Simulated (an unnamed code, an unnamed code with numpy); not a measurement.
# Carriers in AlGaN2 ([0001] superlattice of 3 + 3 bilayers, cell built by hand), part 2 of 2

How do electrons and holes move in AlGaN2 ([0001] superlattice of 3 + 3 bilayers, cell built by hand)? Find the band edges, their curvature and the transport coefficients against doping.

unnamed code; DFT r2SCAN, scalar-relativistic, plane waves, PAW; PAW set soft_1.

So far, gap on the ground-state mesh (eV): step 2 (a first look on a coarse mesh) 3.15; step 3 (rough relaxation) 3.09; step 4 (relaxing the structure) 3.09; step 5 (tighter thresholds) 3.09; step 7 (effective masses) 3.09.

The structure was built from a prototype and need not be the compound's stable phase.

## Step 8: Boltzmann transport at constant relaxation time

Boltzmann transport with one relaxation time: doping only moves the chemical potential, and τ drops out of the Seebeck and Hall coefficients.

This step: DFT r2SCAN, scalar-relativistic, plane waves, PAW; PAW set soft_1 (unnamed code with numpy post-processing).

Numbers from this step:

- hole density-of-states mass at 300 K: 3.15 m_e, all valleys
- electron density-of-states mass at 300 K: 0.277 m_e, all valleys; rough where light
- gap used: 3.092 eV

Rigid bands, constant relaxation time; rows that the mesh does not resolve are left out; y agrees with x. Transport, by row, the first 40 of 46 rows:

```csv
T (K),"doping (cm^-3, + holes)",mu - E_VBM (eV),S x (uV/K),S z (uV/K),sigma/tau x (1/(Ω m s)),sigma/tau z (1/(Ω m s)),kappa_e/tau x (W/(m K s)),kappa_e/tau z (W/(m K s)),S² sigma/tau x (W/(m K² s)),S² sigma/tau z (W/(m K² s)),"R_H, B along z (cm³/C)",Lorenz number (1e-8 V²/K²),conductivity mass (m_e),minority/majority carriers,mean S with tau ~ 1/DOS (uV/K)
300,-1.00e21,4.126,-6.6,-8.8,5.10e19,1.84e18,3.82e14,1.82e13,2.21e9,1.43e8,-0.00628,2.51,0.814,6.90e-71,4.2
300,-3.00e20,3.562,-19.3,8.8,2.32e19,4.47e18,1.64e14,3.25e13,8.60e9,3.47e8,-0.0207,2.37,0.499,6.80e-61,-12.2
300,-1.00e20,3.34,-47,-16.2,9.04e18,5.01e18,6.38e13,3.09e13,1.99e10,1.32e9,-0.0623,2.29,0.366,1.10e-56,-12.3
300,-3.00e19,3.209,-86.4,-76.8,2.97e18,2.22e18,1.98e13,1.35e13,2.22e10,1.31e10,-0.208,2.17,0.311,5.70e-54,-50.4
300,-3.00e18,3.095,-238.6,-235,3.14e17,2.48e17,1.83e12,1.35e12,1.79e10,1.37e10,-2.09,1.91,0.289,4.80e-51,-194.6
300,-1.00e18,3.061,-328.6,-325.6,1.05e17,8.33e16,6.01e11,4.46e11,1.14e10,8.83e9,-6.28,1.87,0.287,5.20e-50,-281.6
300,-1.00e17,3,-524.8,-522.1,1.06e16,8.36e15,5.96e10,4.43e10,2.91e9,2.28e9,-62.8,1.85,0.287,5.70e-48,-476.3
300,1.00e17,0.1873,794.3,825.2,2.78e15,3.34e13,1.19e10,1.77e8,1.76e9,22800000,121,1.42,1.51,5.70e-48,791.1
300,1.00e18,0.1277,595.9,626.8,2.78e16,3.35e14,1.19e11,1.77e9,9.89e9,1.31e8,12.1,1.43,1.51,5.70e-50,592.7
300,3.00e18,0.0991,501.2,532.2,8.35e16,1.00e15,3.57e11,5.32e9,2.10e10,2.85e8,4.02,1.43,1.51,6.30e-51,498
300,1.00e19,0.0673,397.4,428.5,2.78e17,3.36e15,1.20e12,1.78e10,4.40e10,6.18e8,1.2,1.44,1.51,5.50e-52,394.1
300,3.00e19,0.037,302.5,334,8.36e17,1.02e16,3.67e12,5.43e10,7.65e10,1.14e9,0.399,1.46,1.51,5.70e-53,299
300,1.00e20,-0.0012,198.5,230.1,2.79e18,3.60e16,1.30e13,1.92e11,1.10e11,1.91e9,0.117,1.56,1.51,3.90e-54,194.1
300,3.00e20,-0.0528,106.9,131.6,8.27e18,1.26e17,4.49e13,7.10e11,9.46e10,2.18e9,0.0368,1.81,1.52,1.80e-55,99.4
300,1.00e21,-0.1815,36,90.6,2.48e19,4.57e17,1.70e14,6.44e12,3.21e10,3.75e9,0.00836,2.31,1.69,3.60e-58,25.9
600,-1.00e21,4.121,-13.5,-54.7,5.13e19,2.39e18,7.54e14,6.24e13,9.41e9,7.16e9,-0.00626,2.49,0.805,6.80e-36,4.8
600,-3.00e20,3.559,-38.5,14.6,2.28e19,4.45e18,3.09e14,6.08e13,3.39e10,9.49e8,-0.0209,2.26,0.507,1.20e-30,-22.7
600,-1.00e20,3.328,-86.9,-37.2,8.83e18,4.36e18,1.14e14,4.24e13,6.66e10,6.04e9,-0.0627,2.04,0.384,3.10e-28,-39.8
600,-3.00e19,3.188,-154.1,-124.8,2.86e18,1.92e18,3.53e13,1.69e13,6.79e10,3.00e10,-0.209,1.9,0.332,1.60e-26,-98.1
600,-1.00e19,3.103,-233.7,-211.3,9.83e17,7.04e17,1.16e13,6.00e12,5.37e10,3.14e10,-0.627,1.82,0.317,2.40e-25,-177.4
600,-3.00e18,3.03,-331.5,-311.5,2.98e17,2.18e17,3.44e12,1.83e12,3.28e10,2.11e10,-2.09,1.78,0.312,3.30e-24,-274.5
600,-1.00e18,2.97,-424.4,-405,9.98e16,7.32e16,1.14e12,6.12e11,1.80e10,1.20e10,-6.28,1.77,0.31,3.20e-23,-367
600,-1.00e17,2.85,-622,-603,9.99e15,7.34e15,1.14e11,6.13e10,3.86e9,2.67e9,-62.8,1.76,0.309,3.20e-21,-564.4
600,1.00e17,0.4106,851.6,933.6,2.69e15,4.65e13,2.33e10,1.04e9,1.95e9,40500000,108,1.46,1.56,3.30e-21,839.4
600,1.00e18,0.2914,653.2,735.3,2.69e16,4.65e14,2.33e11,1.04e10,1.15e10,2.52e8,10.8,1.46,1.56,3.30e-23,641
600,3.00e18,0.2344,558.5,640.7,8.07e16,1.40e15,6.99e11,3.12e10,2.52e10,5.74e8,3.61,1.46,1.56,3.60e-24,546.3
600,1.00e19,0.1715,454.8,537.2,2.69e17,4.68e15,2.34e12,1.04e11,5.56e10,1.35e9,1.08,1.47,1.56,3.20e-25,442.4
600,3.00e19,0.1129,360.1,443.3,8.06e17,1.42e16,7.07e12,3.19e11,1.05e11,2.78e9,0.359,1.48,1.56,3.40e-26,347.5
600,1.00e20,0.044,256.4,342.6,2.67e18,4.89e16,2.43e13,1.13e12,1.76e11,5.74e9,0.106,1.54,1.57,2.70e-27,243
600,3.00e20,-0.033,163.2,260.1,7.88e18,1.63e17,7.89e13,4.01e12,2.10e11,1.10e10,0.0336,1.69,1.59,2.00e-28,147.2
600,1.00e21,-0.1734,76.8,218.9,2.39e19,9.21e17,3.11e14,1.80e13,1.41e11,4.41e10,0.00812,2.19,1.73,4.10e-30,49.3
900,-3.00e20,3.554,-57,13,2.24e19,4.36e18,4.25e14,7.74e13,7.25e10,7.34e8,-0.021,2.1,0.517,1.80e-20,-33.3
900,-1.00e20,3.31,-119.1,-57.7,8.57e18,3.74e18,1.51e14,4.38e13,1.22e11,1.24e10,-0.063,1.84,0.405,1.30e-18,-67.9
900,-3.00e19,3.151,-201.2,-154.8,2.74e18,1.59e18,4.67e13,1.61e13,1.11e11,3.82e10,-0.21,1.72,0.358,3.30e-17,-139.2
900,-1.00e19,3.045,-287.5,-246.7,9.36e17,5.83e17,1.56e13,5.70e12,7.73e10,3.55e10,-0.63,1.67,0.344,3.90e-16,-224
900,-3.00e18,2.943,-388.1,-349.2,2.83e17,1.80e17,4.68e12,1.75e12,4.26e10,2.20e10,-2.1,1.65,0.34,4.80e-15,-324.1
900,-1.00e18,2.856,-481.8,-443.5,9.46e16,6.07e16,1.56e12,5.85e11,2.20e10,1.19e10,-6.3,1.65,0.338,4.40e-14,-417.6
900,-1.00e17,2.676,-679.8,-641.8,9.47e15,6.10e15,1.56e11,5.86e10,4.38e9,2.51e9,-63,1.64,0.338,4.50e-12,-615.6
900,1.00e17,0.6499,892.2,1038,2.55e15,7.66e13,3.67e10,2.44e9,2.03e9,82500000,99.2,1.63,1.63,4.50e-12,867.6
900,1.00e18,0.4713,693.7,839.4,2.55e16,7.67e14,3.67e11,2.45e10,1.23e10,5.40e8,9.92,1.63,1.63,4.50e-14,669.2
```

Mean of the diagonal. The Seebeck coefficient by p-type doping:

| p-type doping (cm^-3) | 300 K (μV/K) | 600 K (μV/K) | 900 K (μV/K) |
| --- | --- | --- | --- |
| 1.0e17 | 805 | 879 | 941 |
| 1.0e18 | 606 | 681 | 742 |
| 3.0e18 | 512 | 586 | 648 |
| 1.0e19 | 408 | 482 | 544 |
| 3.0e19 | 313 | 388 | 450 |
| 1.0e20 | 209 | 285 | 347 |
| 3.0e20 | 115 | 196 | 255 |
| 1.0e21 | 54.2 | 124 | 163 |

Density of states against energy, zero at the valence-band maximum; read off at these points:

energy (eV), density of states (states/eV/cell) and a bar:
```
   -1.500       13.0 #############################
   -1.420       13.7 ##############################
   -1.250        8.3 ##################
   -1.000        5.6 ############
   -0.750        3.5 ########
   -0.500        2.5 #####
   -0.250        0.9 ##
    0.000        0.3 #
    0.250        0.0 
    0.500        0.0 
    0.750        0.0 
    1.000        0.0 
    1.250        0.0 
    1.500        0.0 
    1.750        0.0 
    2.000        0.0 
    2.250        0.0 
    2.500        0.0 
    2.750        0.0 
    3.000        0.0 
    3.250        0.1 
    3.500        0.1 
    3.750        0.2 
    4.000        0.2 
    4.250        0.3 #
    4.500        0.3 #
```

Settings: bands on 18×18×4 points, 787 star functions (5 a point), sums on 105×105×20; no shift of the gap.

The thermal density-of-states mass of electrons, 0.28 mₑ, agrees with 0.27 mₑ from the curvature and the valley count.

## Step 9: What came out

- gap: 3.092 eV, direct
- valence-band maximum: Γ
- conduction-band minimum: Γ
- electron masses (mₑ): 0.254, 0.254, 0.299
- hole masses along [100], from the top branch down (mₑ): 1.75, 0.26
- hole masses along [001], from the top branch down (mₑ): 
- Seebeck coefficient at 300 K, p-type 1e19 cm⁻³ (x, y, z): 397, 397, 428 µV/K

In words: AlGaN2 ([0001] superlattice of 3 + 3 bilayers, cell built by hand) has a direct gap of 3.09 eV at this level, from Γ to Γ, with conductivity masses of 0.27 mₑ (from the curvature) for electrons and 1.5 mₑ (thermal average) for holes. The valence top is 2-fold degenerate, so holes have several branches whose masses depend on direction. At 1e20 cm⁻³ and 300 K the power factor over τ is larger for holes, by a factor of 5.4; equal relaxation times are assumed, which favours heavy bands. Between 1e17 and 1e18 cm⁻³ the Seebeck coefficient of holes falls by 198 µV/K, the (k/e) ln 10 = 198 µV/K a decade of a non-degenerate gas. At 300 K and 1e18 cm⁻³ the holes give a Lorenz number of 1.43e-8 V²/K², against 1.86e-8 for one parabolic band: bands that are flat along one direction or narrow against kT pull it down (1.49e-8 in two dimensions). Semilocal functionals usually give gaps that are too small, and light masses that are too light along with them. Spin–orbit coupling is left out, which can shift and split bands of the heavier elements. The PAW files were made for PBE, whichever functional acts on the valence electrons. The cell was built by hand with ideal stacking and relaxed free-standing, without a substrate.

Measured cost of this study's runs, whether or not they are used above (unnamed code, r2SCAN, AlGaN2, 12 atoms, cutoff 600 eV), all on 4 threads of Intel Xeon at 2.50GHz (Skylake/Cascade Lake), shared host:

| run | k-mesh | dense mesh | runs | wall time |
| --- | --- | --- | --- | --- |
| SCF | 6×6×2 | – | 1 | 20 s |
| cell relaxation | 9×9×2 | – | 3 | 63 s to 2.4 min each |
| SCF, dense-mesh levels and bands, from a saved state | 9×9×2 | 18×18×4 | 1 | 99 s |
| SCF and states at listed k-points, from a saved state | 9×9×2 | – | 1 | 66 s |

Each time is that of one step. Some steps read the files of earlier runs, which need not all be listed here.

[Launcher and loader lines and one remark on files are left out of these logs.]

[Logs are printed without paths, hosts, clocks, repeated set-up lines and the standing remarks that a program may print on its own settings, such as how far it seeks lower states.]

[Hosts, paths, dates, database ids (printed as entryN), source tags and the programs' standing remarks are cut or masked in the printed files.]
